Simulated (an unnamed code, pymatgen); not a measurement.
# From a powder pattern to the unit cell

A single-phase powder gives the lines below with X-rays of λ = 0.4592 Å. It contains Ge and Cu.

Calculated pattern (pymatgen): kinematic powder X-ray diffraction, neutral independent atoms without anomalous dispersion, Lorentz-polarisation factor of an unpolarised beam without monochromator, isotropic B of 0.67 Å² (Ge) and 0.69 Å² (Cu). Listed are all lines between 1° and 20°, the first 20.

```
2θ (°)   d (Å)      I
 5.274  4.9902    4.2
 8.383  3.1414    1.6
 8.963  2.9384    0.1
10.405  2.5320   12.9
10.560  2.4951   21.5
12.284  2.1459  100.0
12.415  2.1233   25.0
13.043  2.0215   25.0
13.867  1.9019    2.6
14.078  1.8736    0.6
15.333  1.7210    2.1
15.848  1.6654    0.1
15.868  1.6634    0.2
16.714  1.5798    6.1
16.811  1.5707   10.6
17.168  1.5383    4.0
17.982  1.4692    8.9
18.253  1.4476   11.0
18.752  1.4094    0.2
19.082  1.3852    2.0
```

**Task.** Index the lines, give the cell and say what the absences tell of the space group.

A cell with orthorhombic axes accounts for every line: 1/d² = h²/a² + k²/b² + l²/c². Least squares over the listed lines gives 1/a² = 0.061177, 1/b² = 0.115822 and 1/c² = 0.040158 Å⁻².

| 2θ (°) | 1/d² obs | hkl | 1/d² calc |
| --- | --- | --- | --- |
| 5.274 | 0.04015 | 001 | 0.04016 |
| 8.383 | 0.10134 | 101 | 0.10133 |
| 8.963 | 0.11582 | 010 | 0.11582 |
| 10.405 | 0.15597 | 011 | 0.15598 |
| 10.560 | 0.16064 | 002 | 0.16063 |
| 12.284 | 0.21715 | 111 | 0.21716 |
| 12.415 | 0.22179 | 102 | 0.22181 |
| 13.043 | 0.24470 | 200 | 0.24471 |
| 13.867 | 0.27644 | 012 | 0.27645 |
| 14.078 | 0.28487 | 201 | 0.28487 |
| 15.333 | 0.33761 | 112 | 0.33763 |
| 15.848 | 0.36052 | 210 | 0.36053 |
| 15.868 | 0.36142 | 003 | 0.36142 |
| 16.714 | 0.40071 | 211 | 0.40069 |
| 16.811 | 0.40534 | 202 | 0.40534 |
| 17.168 | 0.42261 | 103 | 0.42260 |
| 17.982 | 0.46330 | 020 | 0.46329 |
| 18.253 | 0.47725 | 013 | 0.47724 |
| 18.752 | 0.50346 | 021 | 0.50345 |
| 19.082 | 0.52117 | 212 | 0.52116 |

Cell: a = 4.043 Å, b = 2.938 Å, c = 4.990 Å; volume 59.3 Å³. The axes may be named in another order, which changes the symbols below.

In the true structure no condition holds for general hkl: the lattice is primitive. Further conditions: hk0: h=2n (conditions on zones mark glide planes, those on rows screw axes). Absences alone leave P2_1ma, Pm2a and Pmma; intensities must choose among them.

The lines alone don't give the cell's content. In the model, 2 formula units of CuGe fill the cell, 14.8 Å³ a site, density 7.63 g/cm³.

The pattern was computed from this structure, CuGe, Pmma (no. 51):

```csv
site,atom,x,y,z
2f,Ge,3/4,1/2,0.2869
2e,Cu,3/4,0,0.8370
```

The structure is made up (other elements in a known structure type) and was relaxed with DFT (PBEsol) in that symmetry; it need not be stable.

Wall times of the underlying runs (CuGe), all on 4 threads of Arm Neoverse V1, shared host:

| program | run | level | atoms | k-mesh | cutoff | wall time |
| --- | --- | --- | --- | --- | --- | --- |
| pymatgen | X-ray powder pattern | – | – | – | – | 1.4 s |
| unnamed code | cell relaxation | PBEsol, spin-polarised | 4 | 7×9×6 | 420 eV | 75 s |

[Logs are printed without paths, hosts, clocks, repeated set-up lines and the standing remarks that a program may print on its own settings, such as how far it seeks lower states.]

[A formula made up here can match a known compound.]
